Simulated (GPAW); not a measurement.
Some values are withheld and marked by numbers in brackets.

## puckered PAs monolayer in an electric field

The cell holds 4 atoms: 2 P and 2 As. Its edges and angles: a = 4.700 Å, b = 3.504 Å, c = 20.350 Å, α = 90.0°, β = 90.0°, γ = 90.0°. Vacuum lies along c.

```xyz
4
Lattice="4.7004 0.0000 0.0000 0.0000 3.5041 0.0000 0.0000 0.0000 20.3499" Properties=species:S:1:pos:R:3
P     0.3712    0.0000    9.0828
As    1.9790    1.7520    9.0000
As    4.3292    0.0000   11.3499
P     2.7214    1.7520   11.2671
```

```
method                                                                           : GPAW, PAW setups; slab in vacuum (and 2 further levels or steps)
program                                                                          : GPAW 26.7.0
settings of one run                                                              : mode pw, cutoff 400 eV, PBE, k mesh (6, 8), fermi-dirac smearing, smearing width 0.05 eV, nbands 160, dipole on, probe 6.8 Å, vac 9 Å
cost                                                                             : 10 runs, 20 min in all on 1 thread of Arm Neoverse V1, shared host (the runs of this entry)
notes                                                                            : The layer’s cell and atoms come from the relaxation; spin-orbit coupling and temperature are left out.
work function, both faces (Fermi level placed in the gap by the smearing)        : 4.40 eV
ionisation energy from the upper face (highest filled level on the mesh)         : 4.87 eV
electron affinity from the upper face (lowest empty Kohn-Sham level on the mesh) : 3.95 eV
dipole along the normal                                                          : -3.3e-5 e Å, near the numerical noise
induced dipole per field                                                         : [1]
out-of-plane polarisability per area, α/(ε0 A)                                   : 4.79 Å
```

**Question.** What are the withheld values?

[1] induced dipole per field (puckered PAs monolayer): 0.436 e Å per V/Å. The field induces 0.436 e Å per V/Å, a polarisable thickness α/(ε0 A) of 4.79 Å beside 2.35 Å between the outermost nuclei. A perfect conductor would give the distance between its two image planes; a dielectric of thickness t gives t(1 - 1/ε).

[Logs are printed without paths, hosts, clocks, repeated set-up lines and the standing remarks that a program may print on its own settings, such as how far it seeks lower states.]

[Hosts, paths, dates, database ids (printed as entryN), source tags and the programs' standing remarks are cut or masked in the printed files.]
